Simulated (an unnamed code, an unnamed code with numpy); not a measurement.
# Zn2SeS ([001] superlattice of 2 + 2 monolayers, cell built by hand): Seebeck coefficient, 900 K against p-type doping, fitted and tested on a withheld row

The structure was built from a prototype and need not be the compound's stable phase.

System: Zn2SeS ([001] superlattice of 2 + 2 monolayers, cell built by hand), 4 Zn, 2 Se and 2 S in the cell, space group P-4m2. Cell as run: a = 3.912, b = 3.912, c = 11.038 Å, angles 90.0, 90.0, 90.0°, 8 atoms.

Method: DFT r2SCAN, scalar-relativistic, plane waves, PAW; PAW set soft_1 (unnamed code). Settings shared by all rows: cutoff 500 eV. Semilocal functionals usually give gaps that are too small, and light masses that are too light along with them. Spin–orbit coupling is left out, which can shift and split bands of the heavier elements. The cell was built by hand with ideal stacking and relaxed free-standing, without a substrate.

Boltzmann transport in rigid bands with a constant relaxation time, without phonon drag. Mean of the diagonal.

The table, with one value held back:

| p-type doping (cm⁻³) | Seebeck coefficient, 900 K (μV/K) |
| --- | --- |
| 1.000e17 | ? |
| 1.000e18 | 713.5 |
| 3.000e18 | 618.9 |
| 1.000e19 | 515.3 |
| 3.000e19 | 421.1 |
| 1.000e20 | 319.0 |
| 3.000e20 | 228.5 |
| 1.000e21 | 137.3 |

What Seebeck coefficient, 900 K should the row at p-type doping = 1.000e17 cm⁻³ hold? Fit a suitable law to the other rows.

**Law.** For a non-degenerate semiconductor the Seebeck coefficient moves by (k/e) ln 10 = 198 μV/K for each decade of carriers, a straight line in log10 n. Only rows with |S| over 200 μV/K (a picked bound, near the onset of degeneracy) and past any maximum of |S| are used. In symbols, S = c0 + c1 log10 n, with Seebeck coefficient, 900 K in μV/K.

**Fit.** Least squares on 6 rows: the means are 19.2385 for log10 n and 469.383 for the value; the sums about the means are Sxx = 4.34129 and Sxy = -851.513. So c1 = Sxy/Sxx = -196.143 and c0 = 469.383 − c1 × 19.2385 = 4242.87.

| p-type doping (cm⁻³) | log10 n | computed | fit | computed − fit |
| --- | --- | --- | --- | --- |
| 1.000e18 | 18 | 713.5 | 712.30 | 1.20 |
| 3.000e18 | 18.477 | 618.9 | 618.74 | 0.16 |
| 1.000e19 | 19 | 515.3 | 516.15 | -0.85 |
| 3.000e19 | 19.477 | 421.1 | 422.59 | -1.49 |
| 1.000e20 | 20 | 319.0 | 320.01 | -1.01 |
| 3.000e20 | 20.477 | 228.5 | 226.45 | 2.05 |

The slope is -196 μV/K a decade, 99 % of the non-degenerate 198.

**Prediction.** At p-type doping = 1.000e17 cm⁻³, log10 n = 17, so the law predicts 908.44 μV/K. The computed value is 911.9 μV/K, 3.46 above the prediction (0.4 % of it). The row lies beyond the fitted rows, so this is an extrapolation. The miss is 2.7 times the rms residual of the fit, 1.27.

Measured cost of this study's runs, whether or not they are used above (unnamed code, r2SCAN, Zn2SeS, 8 atoms, k-mesh 6×6×2, cutoff 500 eV), all on 4 threads of Intel Xeon at 2.50GHz (Skylake/Cascade Lake), shared host:

| run | dense mesh | runs | wall time |
| --- | --- | --- | --- |
| SCF | – | 1 | 36 s |
| cell relaxation | – | 3 | 68 s to 2 min each |
| SCF, dense-mesh levels and bands, from a saved state | 12×12×4 | 1 | 98 s |
| SCF and states at listed k-points, from a saved state | – | 1 | 89 s |

Each time is that of one step. Some steps read the files of earlier runs, which need not all be listed here.

[Hosts, paths, dates, database ids (printed as entryN), source tags and the programs' standing remarks are cut or masked in the printed files.]
